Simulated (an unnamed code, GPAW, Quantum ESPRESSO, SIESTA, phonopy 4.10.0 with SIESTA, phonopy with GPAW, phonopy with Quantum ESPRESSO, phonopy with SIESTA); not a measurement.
# K3SBr (Pm-3m): frozen phonons in the unit cell, part 3 of 3

Wanted: relaxed cell and Γ modes of K3SBr (Pm-3m), from more than one program.

Quantum ESPRESSO 7.5; DFT LDA, plane waves, GBRV ultrasoft pseudopotentials (first level; the others are named where they enter).

So far, highest optical zone-centre mode (no LO-TO term) (cm⁻¹): step 5 (force constants by phonopy, Quantum ESPRESSO LDA (own cell)) 266; step 8 (force constants by phonopy, GPAW LDA (own cell)) 266; step 12 (from forces to phonons, SIESTA PBEsol DZP (own cell)) 276.

The structure was built from a prototype and need not be the compound's stable phase.

## (14) Forces on displaced atoms, SIESTA PBEsol TZP

Strictly confined atomic orbitals (TZP) keep the basis small; forces then carry an error of the basis and a ripple from the real-space grid.

This step: DFT PBEsol, numerical atomic orbitals (TZP), PseudoDojo norm-conserving pseudopotentials converted to PSML (SIESTA 5.4.2).

Input file forces.py:

```python
import os
import numpy as np
from ase.io import read, write
from ase.units import Rydberg
from ase.calculators.siesta import Siesta
from ase.calculators.siesta.parameters import Species
from glob import glob

def calculator(label):
    return Siesta(label='siesta', directory=label, command='mpirun -n 4 siesta < PREFIX.fdf > PREFIX.out', xc='PBEsol', basis_set='TZP',
                  energy_shift=0.02 * Rydberg, mesh_cutoff=800 * Rydberg, spin='non-polarized', pseudo_path=os.path.abspath('pseudo'), symlink_pseudos=True,
                  species=[Species(symbol=e, basis_set='TZP', pseudopotential=e + '.psml') for e in ['Br', 'S', 'K']],
                  fdf_arguments={'kgrid.MonkhorstPack': ['4 0 0 0.0', '0 4 0 0.0', '0 0 4 0.0'], 'SCF.DM.Tolerance': 1e-6, 'MaxSCFIterations': 200, 'SCF.MustConverge': True,
                                 'ElectronicTemperature': '0.01 eV', 'SCF.Mixer.Weight': 0.2, 'SCF.Mixer.History': 8, 'Diag.ParallelOverK': True,
                                 'Grid.CellSampling': ['0.5 0.5 0.0', '0.5 0.0 0.5', '0.0 0.5 0.5']})

forces = []
for name in sorted(glob('POSCAR-*')):
    atoms = read(name, format='vasp')
    atoms.calc = calculator(name.replace('POSCAR', 'disp'))
    forces.append(atoms.get_forces())
    print(name, 'energy', round(atoms.get_potential_energy(), 6), 'eV  largest force', round(float(abs(forces[-1]).max()), 5), 'eV/A', flush=True)
np.save('forces.npy', np.array(forces))
```

Input file POSCAR:

```
Br S  K 
 1.0000000000000000
     5.7750851999999986    0.0000000000000000    0.0000000000000000
     0.0000000000000000    5.7750851999999986    0.0000000000000000
     0.0000000000000000    0.0000000000000000    5.7750851999999986
 Br  S   K  
   1   1   3
Direct
  0.0000000000000000  0.0000000000000000  0.0000000000000000
  0.5000000000000000  0.5000000000000000  0.5000000000000000
  0.5000000000000000  0.5000000000000000  0.0000000000000000
  0.5000000000000000  0.0000000000000000  0.5000000000000000
  0.0000000000000000  0.5000000000000000  0.5000000000000000
```

Input file displace.py:

```python
import phonopy
from phonopy.interface.calculator import read_crystal_structure, write_supercells_with_displacements

cell, info = read_crystal_structure('POSCAR', interface_mode='vasp')
ph = phonopy.Phonopy(cell, supercell_matrix=[1, 1, 1], primitive_matrix='P')
ph.generate_displacements(distance=0.02)
write_supercells_with_displacements('vasp', ph.supercell, ph.supercells_with_displacements)
ph.save('phonopy_disp.yaml')
print(len(ph.supercells_with_displacements), 'displaced supercells of', len(ph.supercell), 'atoms')
```

Started as:

```bash
> python displace.py
> python forces.py
```

What it wrote:

```text
POSCAR-001 energy -3175.523992 eV  largest force 0.00919 eV/A
POSCAR-002 energy -3175.522773 eV  largest force 0.12281 eV/A
POSCAR-003 energy -3175.523421 eV  largest force 0.10258 eV/A
```

Worked out from the results:

* net force left over, by displaced cell: 5.00e-5, 4.90e-4, 2.00e-5 eV/Å

The largest force components lie between 0.0092 and 0.12 eV/Å.

## (15) Force constants by phonopy, SIESTA PBEsol TZP

Input file phonons.py:

```python
import numpy as np
import phonopy

ph = phonopy.load('phonopy_disp.yaml', produce_fc=False, is_nac=False)
f = np.load('forces.npy')
ph.forces = f - f.mean(axis=1, keepdims=True)
ph.produce_force_constants()
ph.symmetrize_force_constants()
ph.run_qpoints([[0, 0, 0]])
print('THz', np.round(ph.qpoints.frequencies[0], 3))
ph.set_irreps([0, 0, 0], degeneracy_tolerance=0.05)
ph.show_irreps()
```

Started as:

```bash
> python phonons.py
```

What it wrote:

```text
THz [-4.254 -4.254 -4.254 -1.188 -1.188 -1.188 -0.    -0.     0.     2.651
  2.651  2.651  9.359  9.359  9.359]

-------------------------------
  Irreducible representations
-------------------------------
q-point: [0. 0. 0.]
Point group: m-3m
Point group at q-point: m-3m

Original rotation matrices:

     1         2         3         4         5         6
 --------  --------  --------  --------  --------  --------
  1  0  0  -1  0  0   0 -1  0   0  1  0  -1  0  0   1  0  0
  0  1  0   0 -1  0   1  0  0  -1  0  0   0 -1  0   0  1  0
  0  0  1   0  0 -1   0  0  1   0  0 -1   0  0  1   0  0 -1

     7         8         9        10        11        12
 --------  --------  --------  --------  --------  --------
[...]
13        14        15        16        17        18
 --------  --------  --------  --------  --------  --------
[...]
37        38        39        40        41        42
[...]
43        44        45        46        47        48
[...]
Transformation matrix:

 1.000  0.000  0.000
 0.000  1.000  0.000
[...]
C2        sgd       C3        S6        C4        S4
[...]
C3        S6        C2        sgd       C3        S6
[...]
C4        S4        C3        S6        C4        S4
[...]
C3        S6        C2        sgd       C3        S6
 --------  --------  --------  --------  --------  --------
[...]
C2        sgd       C3        S6        C4        S4
 --------  --------  --------  --------  --------  --------
[...]
0  0 -1   0  0  1   0  0 -1   0  0  1   0  0 -1   0  0  1
  0 -1  0   0  1  0  -1  0  0   1  0  0   0  1  0   0 -1  0

Character table:

  1 (  -4.254): T2u
    ( 3,   0.0) ( 3, 180.0) ( 1, 180.0) ( 1,   0.0) ( 1, 180.0) ( 1,   0.0)
    ( 1, 180.0) ( 1,   0.0) ( 1, 180.0) ( 1,   0.0) ( 1,   0.0) ( 1, 180.0)
    ( 1, 180.0) ( 1,   0.0) ( 1,   0.0) ( 1, 180.0) ( 0,   0.0) ( 0,   0.0)
[...]
4 (  -1.188): T1u
[...]
7 (  -0.000): T1u
[...]
10 (   2.651): T1u
[...]
13 (   9.359): T1u
[...]
( 0,   0.0) ( 0,   0.0) ( 1, 180.0) ( 1,   0.0) ( 0,   0.0) ( 0,   0.0)
    ( 1, 180.0) ( 1,   0.0) ( 0,   0.0) ( 0,   0.0) ( 1,   0.0) ( 1, 180.0)
```

Numbers from this step:

- highest optical zone-centre mode (no LO-TO term): 312.2 cm⁻¹
- lowest optical zone-centre mode: -141.9 cm⁻¹

No LO-TO term; unit eigenvectors of the mass-weighted matrix. The modes at Γ (shares of kinetic energy by element, %) (negative means imaginary):

```tsv
mode	frequency (cm⁻¹)	symmetry	Br %	S %	K %
1	-141.9	T2u	0	0	100
2	-141.9	T2u	0	0	100
3	-141.9	T2u	0	0	100
4	-39.6	T1u	52	0	48
5	-39.6	T1u	52	0	48
6	-39.6	T1u	52	0	48
7	0.0	T1u	35	14	51
8	0.0	T1u	35	14	51
9	0.0	T1u	35	14	51
10	88.4	T1u	14	35	51
11	88.4	T1u	14	35	51
12	88.4	T1u	14	35	51
13	312.2	T1u	0	51	49
14	312.2	T1u	0	51	49
15	312.2	T1u	0	51	49
```

Displacements in mode 3 (-141.9 cm⁻¹), the largest set to 1:
```
Br1  0.00  0.00  0.00
S2   0.00  0.00  0.00
K3  -0.03 -0.30  0.00
K4   0.03  0.00 -1.00
K5   0.00  0.30  1.00
```

Displacements in mode 15 (312.2 cm⁻¹), the largest set to 1:
```
Br1  0.00 -0.01  0.01
S2   0.00  1.00 -0.71
K3   0.00  0.05  0.63
K4   0.00 -0.89 -0.03
K5   0.00  0.05 -0.03
```

The highest optical mode goes from 266 cm⁻¹ in the first level to 312 cm⁻¹ in the same cell, which was relaxed with LDA and not with PBEsol.

## (16) The two compared: Quantum ESPRESSO LDA GBRV ultrasoft 40 (own cell) and SIESTA PBEsol TZP

The SIESTA run has an energy shift of 0.02 Ry.

Numbers from this step:

| Property | Result |
| --- | --- |
| root-mean-square difference | 54.67 cm⁻¹ |
| largest difference | 97.43 cm⁻¹ |

Optical modes, paired by symmetry label. Frequencies side by side, by row:

```tsv
q (reciprocal lattice)	mode	Quantum ESPRESSO LDA GBRV ultrasoft 40 (own cell) (cm⁻¹)	SIESTA PBEsol TZP (cm⁻¹)
0 0 0	1	-58.13	-39.64
0 0 0	2	-58.13	-39.64
0 0 0	3	-58.13	-39.64
0 0 0	4	-44.48	-141.9
0 0 0	5	-44.48	-141.9
0 0 0	6	-44.48	-141.9
0 0 0	10	83.95	88.43
0 0 0	11	83.95	88.43
0 0 0	12	83.95	88.43
0 0 0	13	266.4	312.2
0 0 0	14	266.4	312.2
0 0 0	15	266.4	312.2
```

The largest difference on the solved modes is 97.4 cm⁻¹, 37 % of the first level's highest frequency, on a mode that goes from 44i to 142i cm⁻¹.

## (17) The ladder

Results are set side by side.

Optical modes at the zone centre, no LO-TO term. Levels:

```tsv
level	volume (Å³/atom)	highest (cm⁻¹)	median (cm⁻¹)	lowest optical (cm⁻¹)	imaginary modes
Quantum ESPRESSO LDA GBRV ultrasoft 40 (own cell)	38.52	266.4	19.7	-58.1	6
GPAW LDA 500 (own cell)	38.54	265.9	20.3	-58	6
SIESTA PBEsol DZP (own cell)	42.63	276.4	27.6	-102.3	6
SIESTA PBEsol TZP	38.52	312.2	24.4	-141.9	6
```

The highest mode spans 265.9 to 312.2 cm⁻¹ over the rows.

## (18) What came out

| Property | Result |
| --- | --- |
| space group after relaxation | Pm-3m |
| highest and lowest optical mode, Quantum ESPRESSO LDA GBRV ultrasoft 40 (own cell) | 266 and -58 cm⁻¹ |
| highest and lowest optical mode, GPAW LDA 500 (own cell) | 266 and -58 cm⁻¹ |
| highest and lowest optical mode, SIESTA PBEsol DZP (own cell) | 276 and -102 cm⁻¹ |
| highest and lowest optical mode, SIESTA PBEsol TZP | 312 and -142 cm⁻¹ |
| highest optical zone-centre mode (no LO-TO term) (first level) | 266.4 cm⁻¹ |

In words: With Quantum ESPRESSO LDA the optical modes of K3SBr at the zone centre run from 58i to 266 cm⁻¹, so the structure is a saddle point at this level. Without the LO-TO term the highest polar mode is the transverse one. In the first level's cell, SIESTA PBEsol TZP misses Quantum ESPRESSO LDA GBRV ultrasoft 40 by 21 % of its highest frequency (root mean square). Each in its own relaxed cell, GPAW LDA 500 misses Quantum ESPRESSO LDA GBRV ultrasoft 40 by 0.17 %, and SIESTA PBEsol DZP, the farthest, misses it by 12 % of its highest frequency (root mean square). Of the further levels SIESTA PBEsol DZP (own cell) and SIESTA PBEsol TZP stand closest, 10 % apart by the same measure. Imaginary modes count as negative numbers here; near zero a small change of the force constants moves a frequency far, so these shares overstate differences in soft modes and another measure could rank the levels otherwise. Where modes are paired by rank, a crossing of modes can hide larger changes than these shares show. Every level has imaginary modes at the zone centre, so this structure is a saddle point. No LO-TO term was added to the displaced-cell results, so polar modes near Γ lack their splitting. These are harmonic frequencies at zero temperature: anharmonic shifts and linewidths and thermal expansion are left out. The unnamed code's run uses PAW files made for PBE under another functional. The structure is a hypothetical one, built on a prototype.

[Host names and launcher messages were left out of these logs when they were recorded.]

[Logs are printed without paths, hosts, clocks, repeated set-up lines and the standing remarks that a program may print on its own settings, such as how far it seeks lower states.]

[Hosts, paths, dates, database ids (printed as entryN), source tags and the programs' standing remarks are cut or masked in the printed files.]
